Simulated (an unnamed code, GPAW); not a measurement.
# butane-1,4-diamine between two Pd chains: relaxation, then transmission at several levels, part 3 of 4

How well does butane-1,4-diamine between two Pd chains conduct once its atoms have relaxed, and how much do cheaper levels lose?

GPAW 26.7.0 and the unnamed code; unnamed-code plane waves; relaxation of the junction with the lead ends held; PAW set soft_1 (the session's first sound run).

So far, transmission at the Fermi level (one spin): step 3 (plane-wave reference (PBE)) 0.00702.

## (4) Double-zeta polarised basis

Localised orbitals split the wire into layers that couple to their neighbours alone, which is what the Green's function method needs; double zeta with polarisation is the usual level for numbers.

This step: GPAW LCAO, PAW setups; Landauer transmission from Green's functions with principal layers (ASE), zero bias (GPAW 26.7.0).

Contents of run.py:

```python
import json
import numpy as np
from ase import Atoms
from ase.transport.calculators import TransportCalculator
from gpaw import GPAW, FermiDirac
from gpaw.lcao.tools import get_lcao_hamiltonian
from scipy.linalg import eigh

# The junction with lead layers at both ends, along the third cell vector
device = Atoms(
    ['Pd', 'Pd', 'Pd', 'Pd', 'Pd', 'Pd', 'Pd', 'Pd', 'N', 'H', 'H', 'H', 'H', 'C', 'C', 'H', 'H', 'H', 'H', 'C', 'C', 'H', 'H', 'H', 'H', 'N', 'Pd', 'Pd', 'Pd', 'Pd', 'Pd', 'Pd', 'Pd', 'Pd'],
    positions=[
        [4.62410, 4.50000, 1.25000],
        [4.62410, 4.50000, 3.75000],
        [4.62410, 4.50000, 6.25000],
        [4.62410, 4.50000, 8.75000],
        [4.62410, 4.50000, 11.25000],
        [4.62410, 4.50000, 13.75000],
        [3.68549, 4.37854, 16.04735],
        [4.62370, 4.47486, 18.39100],
        [3.98803, 4.47420, 20.50644],
        [3.36979, 5.28951, 20.53709],
        [3.37818, 3.65264, 20.53852],
        [5.53392, 5.36396, 21.61002],
        [5.54073, 3.60067, 21.61336],
        [4.88698, 4.47994, 21.69427],
        [4.15468, 4.48000, 23.05338],
        [3.49619, 5.36349, 23.10444],
        [3.49410, 3.59802, 23.10316],
        [5.75507, 3.59210, 24.22337],
        [5.76195, 5.35754, 24.22256],
        [5.09897, 4.47741, 24.27322],
        [4.36589, 4.48081, 25.63180],
        [3.70742, 3.60500, 25.71190],
        [3.72361, 5.36822, 25.71591],
        [5.86871, 3.64453, 26.78908],
        [5.88659, 5.28153, 26.79073],
        [5.26380, 4.46971, 26.82054],
        [4.62637, 4.47382, 28.93491],
        [5.55948, 4.36750, 31.28024],
        [4.62410, 4.50000, 33.57840],
        [4.62410, 4.50000, 36.07840],
        [4.62410, 4.50000, 38.57840],
        [4.62410, 4.50000, 41.07840],
        [4.62410, 4.50000, 43.57840],
        [4.62410, 4.50000, 46.07840]],
    cell=[[9.24819, 0.0, 0.0], [0.0, 9.0, 0.0], [0.0, 0.0, 47.3284]],
    pbc=True)

# One principal layer of the lead: the first 5 atoms of the device
lead = Atoms(
    ['Pd', 'Pd', 'Pd', 'Pd', 'Pd'],
    positions=[
        [4.62410, 4.50000, 1.25000],
        [4.62410, 4.50000, 3.75000],
        [4.62410, 4.50000, 6.25000],
        [4.62410, 4.50000, 8.75000],
        [4.62410, 4.50000, 11.25000]],
    cell=[[9.24819, 0.0, 0.0], [0.0, 9.0, 0.0], [0.0, 0.0, 12.5]],
    pbc=True)

settings = dict(mode='lcao', basis='dzp', xc='PBE', h=0.18,
                occupations=FermiDirac(0.1), maxiter=250,
                mixer=dict(beta=0.1, nmaxold=8, weight=100.0),
                convergence=dict(density=0.0001))
energies = np.arange(-2, 2 + 1e-9, 0.025)
eta = 0.0001
n1, n2 = 1, 1
# k and -k transmit alike, so half of the mesh across the current serves
mesh = [(i, j) for i in range(n1) for j in range(n2) if (i, j) <= (-i % n1, -j % n2)]
weights = np.array([1 if (i, j) == (-i % n1, -j % n2) else 2 for i, j in mesh]) / (n1 * n2)

# [... helper functions left out ...]
fermi_lead = ground_state(lead, (1, 1, 9), 'lead.txt')
fermi_device = ground_state(device, (1, 1, 2), 'device.txt')
# [... loop over the mesh left out, but for ...]
        # Shift the lead onto the potential of the device's first layer
        shift = ((H[:, 0, 0] - H0[:, 0, 0]) / S0[0, 0]).real.mean()
# [...]
kT = 8.617333e-5 * 300
bias = [0.1, 0.2, 0.5, 1.0, 1.5, 2.0]
# [... integrals and printing left out ...]
```

Command:

```console
OMP_NUM_THREADS=1 OPENBLAS_NUM_THREADS=1 python run.py
```

The program printed:

```text
basis functions: device 570, principal layer 135
Fermi level: lead -4.0464 eV, device -3.4905 eV; lead shifted by -0.0011 eV
largest coupling past the next layer 1.07e-04 eV, largest misfit of the first layer 0.070 eV
  E-E_F (eV)   T (one spin)  channels
    -2.000    6.0515e-04    3.0000
    -1.975    6.1905e-04    3.0000
    -1.950    6.3516e-04    3.0000
    -1.925    6.5419e-04    3.0000
    -1.900    6.7674e-04    3.0000
    -1.875    7.0373e-04    3.0000
    -1.850    7.3577e-04    3.0000
    -1.825    7.7372e-04    3.0000
    -1.800    8.1858e-04    3.0000
    -1.775    8.7151e-04    3.0000
    -1.750    9.3393e-04    3.0000
    -1.725    1.0076e-03    3.0000
    -1.700    1.0946e-03    3.0000
    -1.675    1.1976e-03    3.0000
    -1.650    1.3199e-03    3.0000
    -1.625    1.4657e-03    3.0000
[...]
1.825    5.2976e-03    1.0000
     1.850    5.5049e-03    1.0000
     1.875    5.7264e-03    1.0000
     1.900    5.9621e-03    1.0000
     1.925    6.2111e-03    1.0000
     1.950    6.4722e-03    1.0000
     1.975    6.7428e-03    1.0000
     2.000    7.0186e-03    1.0000
conductance at 300 K: 0.0070144 G0 a cell; thermopower -15.41 uV/K
current from the zero-bias T(E) at 0.1 V: 0.054751 uA
current from the zero-bias T(E) at 0.2 V: 0.11152 uA
current from the zero-bias T(E) at 0.5 V: 0.29097 uA
current from the zero-bias T(E) at 1.0 V: 0.6274 uA
current from the zero-bias T(E) at 1.5 V: 0.9103 uA
current from the zero-bias T(E) at 2.0 V: 1.0299 uA
```

Numbers from this step:

```yaml
conductance: 0.007014 G₀
largest_coupling_past_the_next_principal_layer: 1.07e-4 eV
largest_misfit_of_the_first_principal_layer: 0.07047 eV
shift_that_aligns_the_lead: -0.001088 eV
basis_functions_of_the_junction: 570
basis_functions_of_a_principal_layer: 135
transmission_at_the_fermi_level_one_spin: 0.006866
```

One spin. Table of transmission, zone mean by energy, zero at the Fermi level:

| energy (eV) | transmission, zone mean |
| --- | --- |
| -2.000 | 6.1e-4 |
| -1.900 | 6.8e-4 |
| -1.800 | 8.2e-4 |
| -1.700 | 0.00109 |
| -1.600 | 0.00164 |
| -1.500 | 0.00278 |
| -1.400 | 0.00533 |
| -1.300 | 0.0108 |
| -1.200 | 0.0186 |
| -1.150 | 0.0200 |
| -1.100 | 0.0172 |
| -1.000 | 0.00492 |
| -0.900 | 0.00303 |
| -0.800 | 0.00171 |
| -0.700 | 0.00338 |
| -0.600 | 0.0165 |
| -0.500 | 0.0171 |
| -0.475 | 0.0210 |
| -0.400 | 0.00934 |
| -0.300 | 0.0152 |
| -0.200 | 0.00740 |
| -0.100 | 0.00595 |
| 0.000 | 0.00687 |
| 0.100 | 0.00948 |
| 0.125 | 0.0101 |
| 0.200 | 0.00702 |
| 0.300 | 0.00535 |
| 0.400 | 0.00442 |
| 0.500 | 0.00386 |
| 0.600 | 0.00350 |
| 0.700 | 0.00328 |
| 0.800 | 0.00314 |
| 0.900 | 0.00307 |
| 1.000 | 0.00304 |
| 1.100 | 0.00306 |
| 1.200 | 0.00312 |
| 1.300 | 0.00323 |
| 1.400 | 0.00340 |
| 1.500 | 0.00364 |
| 1.600 | 0.00399 |
| 1.700 | 0.00446 |
| 1.800 | 0.00510 |
| 1.900 | 0.00596 |
| 2.000 | 0.00702 |

Crossings of the lead's bands, unfolded to its shortest repeat. Open channels, zone mean against energy, zero at the Fermi level:

| energy (eV) | open channels, zone mean |
| --- | --- |
| -2.000 | 3 |
| -1.900 | 3 |
| -1.800 | 3 |
| -1.700 | 3 |
| -1.600 | 3 |
| -1.500 | 3 |
| -1.400 | 3 |
| -1.300 | 3 |
| -1.200 | 3 |
| -1.100 | 3 |
| -1.000 | 5 |
| -0.900 | 5 |
| -0.800 | 5 |
| -0.700 | 5 |
| -0.600 | 5 |
| -0.500 | 5 |
| -0.400 | 4 |
| -0.300 | 4 |
| -0.200 | 4 |
| -0.100 | 4 |
| 0.000 | 4 |
| 0.100 | 4 |
| 0.200 | 1 |
| 0.300 | 1 |
| 0.400 | 1 |
| 0.500 | 1 |
| 0.600 | 1 |
| 0.700 | 1 |
| 0.800 | 1 |
| 0.900 | 1 |
| 1.000 | 1 |
| 1.100 | 1 |
| 1.200 | 1 |
| 1.300 | 1 |
| 1.400 | 1 |
| 1.500 | 1 |
| 1.600 | 1 |
| 1.700 | 1 |
| 1.800 | 1 |
| 1.900 | 1 |
| 2.000 | 1 |

Not self-consistent under bias; the bias window is split evenly. Current through one cell, from the zero-bias transmission against bias:

| bias (V) | current through one cell, from the zero-bias transmission (μA) |
| --- | --- |
| 0.100 | 0.0548 |
| 0.200 | 0.112 |
| 0.500 | 0.291 |
| 1.000 | 0.627 |
| 1.500 | 0.910 |
| 2.000 | 1.03 |

Transmission of the three most open eigenchannels against energy, zero at the Fermi level:

| energy (eV) | channel 1 | channel 2 | channel 3 |
| --- | --- | --- | --- |
| -2.000 | 6.0e-4 | 2.1e-7 | 1.1e-7 |
| -1.900 | 6.8e-4 | 4.7e-7 | 1.5e-7 |
| -1.800 | 8.2e-4 | 8.6e-7 | 2.0e-7 |
| -1.700 | 0.00109 | 1.3e-6 | 2.6e-7 |
| -1.600 | 0.00164 | 1.8e-6 | 3.4e-7 |
| -1.500 | 0.00278 | 2.3e-6 | 4.5e-7 |
| -1.400 | 0.00533 | 2.4e-6 | 5.7e-7 |
| -1.300 | 0.0108 | 2.0e-6 | 7.0e-7 |
| -1.200 | 0.0186 | 1.3e-6 | 8.0e-7 |
| -1.100 | 0.0172 | 9.1e-7 | 8.0e-7 |
| -1.000 | 0.00492 | 7.6e-7 | 5.8e-7 |
| -0.900 | 0.00303 | 3.7e-7 | 3.5e-7 |
| -0.800 | 0.00171 | 4.8e-6 | 4.7e-7 |
| -0.700 | 0.00336 | 1.3e-5 | 4.3e-6 |
| -0.600 | 0.0165 | 4.4e-6 | 2.5e-6 |
| -0.500 | 0.0171 | 1.3e-6 | 2.4e-7 |
| -0.400 | 0.00931 | 2.2e-5 | 8.1e-6 |
| -0.300 | 0.0150 | 2.3e-4 | 1.4e-5 |
| -0.200 | 0.00729 | 9.9e-5 | 7.3e-6 |
| -0.100 | 0.00592 | 2.1e-5 | 9.5e-6 |
| 0.000 | 0.00686 | 5.2e-6 | 3.5e-6 |
| 0.100 | 0.00948 | 6.8e-7 | 4.5e-7 |
| 0.200 | 0.00702 | 1.6e-11 | 0 |
| 0.300 | 0.00535 | 1.9e-11 | 0 |
| 0.400 | 0.00442 | 2.2e-11 | 0 |
| 0.500 | 0.00386 | 2.6e-11 | 0 |
| 0.600 | 0.00350 | 3.1e-11 | 0 |
| 0.700 | 0.00328 | 3.7e-11 | 0 |
| 0.800 | 0.00314 | 4.5e-11 | 0 |
| 0.900 | 0.00307 | 5.5e-11 | 0 |
| 1.000 | 0.00304 | 6.8e-11 | 0 |
| 1.100 | 0.00306 | 8.4e-11 | 0 |
| 1.200 | 0.00312 | 1.1e-10 | 0 |
| 1.300 | 0.00323 | 1.4e-10 | 0 |
| 1.400 | 0.00340 | 1.8e-10 | 0 |
| 1.500 | 0.00364 | 2.4e-10 | 0 |
| 1.600 | 0.00399 | 3.3e-10 | 0 |
| 1.700 | 0.00446 | 4.8e-10 | 0 |
| 1.800 | 0.00510 | 7.2e-10 | 0 |
| 1.900 | 0.00596 | 1.2e-9 | 0 |
| 2.000 | 0.00702 | 2.0e-9 | 0 |

At the Fermi level T is 0.00687 against 0.00702 in plane waves. Couplings past the next layer reach 1.1e-4 eV, small enough to drop; the matrix elements of the cell's first layer differ from the bulk lead's by up to 0.070 eV. That layer keeps its own values in the calculation, and only beyond it is the lead taken as perfect. The Fermi levels of lead and junction count from different zeros of potential, one for each periodic cell; with both set to zero, the small remaining shift is what aligns them. By hand: G = 0.007014 × 77.48 μS = 0.543 μS, a resistance of 1840 kΩ; at 0.1 V a linear junction would pass 0.0543 μA, and the integral over the bias window gives 0.0548 μA.

## (5) GPAW, szp: basis = "szp(dzp)"

One radial function a shell plus polarisation makes the matrices smaller; the question is what that costs.

Changes to run.py since step 4:

```diff
@@ -61,3 +61,3 @@
 
-settings = dict(mode='lcao', basis='dzp', xc='PBE', h=0.18,
+settings = dict(mode='lcao', basis='szp(dzp)', xc='PBE', h=0.18,
                 occupations=FermiDirac(0.1), maxiter=250,
```

The program printed:

```text
basis functions: device 342, principal layer 75
Fermi level: lead -4.2093 eV, device -3.6808 eV; lead shifted by -0.0015 eV
largest coupling past the next layer 1.09e-04 eV, largest misfit of the first layer 0.044 eV
  E-E_F (eV)   T (one spin)  [channel counts left out]
    -2.000    2.8553e-04
    -1.975    2.9994e-04
    -1.950    3.1561e-04
[...]
1.975    8.3660e-03
     2.000    8.8146e-03
conductance at 300 K: 0.0061535 G0 a cell; thermopower -6.976 uV/K
current from the zero-bias T(E) at 0.1 V: 0.047073 uA
current from the zero-bias T(E) at 0.2 V: 0.0912 uA
current from the zero-bias T(E) at 0.5 V: 0.22289 uA
current from the zero-bias T(E) at 1.0 V: 0.5416 uA
current from the zero-bias T(E) at 1.5 V: 0.83428 uA
current from the zero-bias T(E) at 2.0 V: 0.94517 uA
```

Numbers from this step:

```yaml
conductance: 0.006154 G₀
largest_coupling_past_the_next_principal_layer: 1.09e-4 eV
largest_misfit_of_the_first_principal_layer: 0.04426 eV
shift_that_aligns_the_lead: -0.001489 eV
basis_functions_of_the_junction: 342
basis_functions_of_a_principal_layer: 75
transmission_at_the_fermi_level_one_spin: 0.006308
```

One spin. The transmission, zone mean by energy, zero at the Fermi level:

energy (eV), transmission, zone mean and a bar:
```
   -2.000     0.0003 
   -1.800     0.0005 
   -1.600     0.0011 #
   -1.400     0.0045 #######
   -1.200     0.0145 ######################
   -1.000     0.0026 ####
   -0.800     0.0021 ###
   -0.650     0.0194 ##############################
   -0.600     0.0140 ######################
   -0.400     0.0127 ###################
   -0.325     0.0186 #############################
   -0.200     0.0060 #########
    0.000     0.0063 #########
    0.025     0.0069 ##########
    0.200     0.0043 ######
    0.400     0.0035 #####
    0.600     0.0033 #####
    0.800     0.0032 #####
    1.000     0.0033 #####
    1.200     0.0035 #####
    1.400     0.0040 ######
    1.600     0.0048 #######
    1.800     0.0061 #########
    2.000     0.0088 #############
```

The conductance, 0.00615 G₀, lies 12 % below that of the dzp run.

## (6) GPAW, sz: basis = "sz(dzp)"

The minimal basis is the cheapest rung: no second zeta and no polarisation.

Changes to run.py since step 5:

```diff
@@ -61,3 +61,3 @@
 
-settings = dict(mode='lcao', basis='szp(dzp)', xc='PBE', h=0.18,
+settings = dict(mode='lcao', basis='sz(dzp)', xc='PBE', h=0.18,
                 occupations=FermiDirac(0.1), maxiter=250,
```

The program printed:

```text
basis functions: device 228, principal layer 60
Fermi level: lead -4.2245 eV, device -3.6454 eV; lead shifted by -0.0012 eV
largest coupling past the next layer 1.08e-04 eV, largest misfit of the first layer 0.041 eV
  E-E_F (eV)   T (one spin)  [channel counts left out]
    -2.000    1.7001e-04
    -1.975    1.7964e-04
    -1.950    1.9038e-04
[...]
1.975    6.6158e-03
     2.000    6.9218e-03
conductance at 300 K: 0.006071 G0 a cell; thermopower -9.789 uV/K
current from the zero-bias T(E) at 0.1 V: 0.046574 uA
current from the zero-bias T(E) at 0.2 V: 0.090176 uA
current from the zero-bias T(E) at 0.5 V: 0.21303 uA
current from the zero-bias T(E) at 1.0 V: 0.47063 uA
current from the zero-bias T(E) at 1.5 V: 0.71174 uA
current from the zero-bias T(E) at 2.0 V: 0.79806 uA
```

This step gave:

```
conductance                                    : 0.006071 G₀
largest coupling past the next principal layer : 1.08e-4 eV
largest misfit of the first principal layer    : 0.04134 eV
shift that aligns the lead                     : -0.001213 eV
basis functions of the junction                : 228
basis functions of a principal layer           : 60
transmission at the Fermi level (one spin)     : 0.006090
```

One spin. Table of transmission, zone mean by energy, zero at the Fermi level:

| energy (eV) | transmission, zone mean |
| --- | --- |
| -2.000 | 1.7e-4 |
| -1.800 | 3.0e-4 |
| -1.600 | 7.7e-4 |
| -1.400 | 0.00290 |
| -1.200 | 0.00869 |
| -1.175 | 0.00900 |
| -1.000 | 0.00197 |
| -0.800 | 0.00133 |
| -0.625 | 0.0172 |
| -0.600 | 0.0160 |
| -0.400 | 0.00950 |
| -0.300 | 0.0136 |
| -0.200 | 0.00537 |
| 0.000 | 0.00609 |
| 0.050 | 0.00756 |
| 0.200 | 0.00412 |
| 0.400 | 0.00319 |
| 0.600 | 0.00289 |
| 0.800 | 0.00280 |
| 1.000 | 0.00285 |
| 1.200 | 0.00304 |
| 1.400 | 0.00340 |
| 1.600 | 0.00401 |
| 1.800 | 0.00504 |
| 2.000 | 0.00692 |

The conductance, 0.00607 G₀, lies 13 % below that of the dzp run.

## (7) LDA in the dzp basis: xc = "LDA"

Back in the dzp basis, the functional changes from PBE to LDA, to set the spread between functionals beside that between bases.

Changes to run.py since step 6:

```diff
@@ -61,3 +61,3 @@
 
-settings = dict(mode='lcao', basis='sz(dzp)', xc='PBE', h=0.18,
+settings = dict(mode='lcao', basis='dzp', xc='LDA', h=0.18,
                 occupations=FermiDirac(0.1), maxiter=250,
```

The program printed:

```text
basis functions: device 570, principal layer 135
Fermi level: lead -4.4331 eV, device -3.8476 eV; lead shifted by -0.0009 eV
largest coupling past the next layer 1.19e-04 eV, largest misfit of the first layer 0.081 eV
  E-E_F (eV)   T (one spin)  [channel counts left out]
    -2.000    6.6463e-04
    -1.975    6.7505e-04
    -1.950    6.8841e-04
[...]
1.975    7.0392e-03
     2.000    7.4528e-03
conductance at 300 K: 0.0076108 G0 a cell; thermopower -14.53 uV/K
current from the zero-bias T(E) at 0.1 V: 0.059285 uA
current from the zero-bias T(E) at 0.2 V: 0.12026 uA
current from the zero-bias T(E) at 0.5 V: 0.30985 uA
current from the zero-bias T(E) at 1.0 V: 0.63596 uA
current from the zero-bias T(E) at 1.5 V: 0.91701 uA
current from the zero-bias T(E) at 2.0 V: 1.0345 uA
```

Numbers from this step:

```yaml
conductance: 0.007611 G₀
largest_coupling_past_the_next_principal_layer: 1.19e-4 eV
largest_misfit_of_the_first_principal_layer: 0.08051 eV
shift_that_aligns_the_lead: -9.29e-4 eV
basis_functions_of_the_junction: 570
basis_functions_of_a_principal_layer: 135
transmission_at_the_fermi_level_one_spin: 0.007498
```

One spin. The transmission, zone mean by energy, zero at the Fermi level:

| energy (eV) | transmission, zone mean |
| --- | --- |
| -2.000 | 6.6e-4 |
| -1.800 | 8.7e-4 |
| -1.600 | 0.00173 |
| -1.400 | 0.00567 |
| -1.200 | 0.0193 |
| -1.175 | 0.0204 |
| -1.000 | 0.00408 |
| -0.800 | 0.00180 |
| -0.600 | 0.0164 |
| -0.500 | 0.0262 |
| -0.400 | 0.00829 |
| -0.300 | 0.0139 |
| -0.200 | 0.00791 |
| 0.000 | 0.00750 |
| 0.125 | 0.0108 |
| 0.200 | 0.00736 |
| 0.400 | 0.00433 |
| 0.600 | 0.00336 |
| 0.800 | 0.00301 |
| 1.000 | 0.00291 |
| 1.200 | 0.00298 |
| 1.400 | 0.00325 |
| 1.600 | 0.00383 |
| 1.800 | 0.00501 |
| 2.000 | 0.00745 |

The conductance, 0.00761 G₀, lies 8.5 % above that of the dzp run.

(Part 3 of 4 ends here.)

[Logs are printed without paths, hosts, clocks, repeated set-up lines and the standing remarks that a program may print on its own settings, such as how far it seeks lower states.]

[Hosts, paths, dates, database ids (printed as entryN), source tags and the programs' standing remarks are cut or masked in the printed files.]
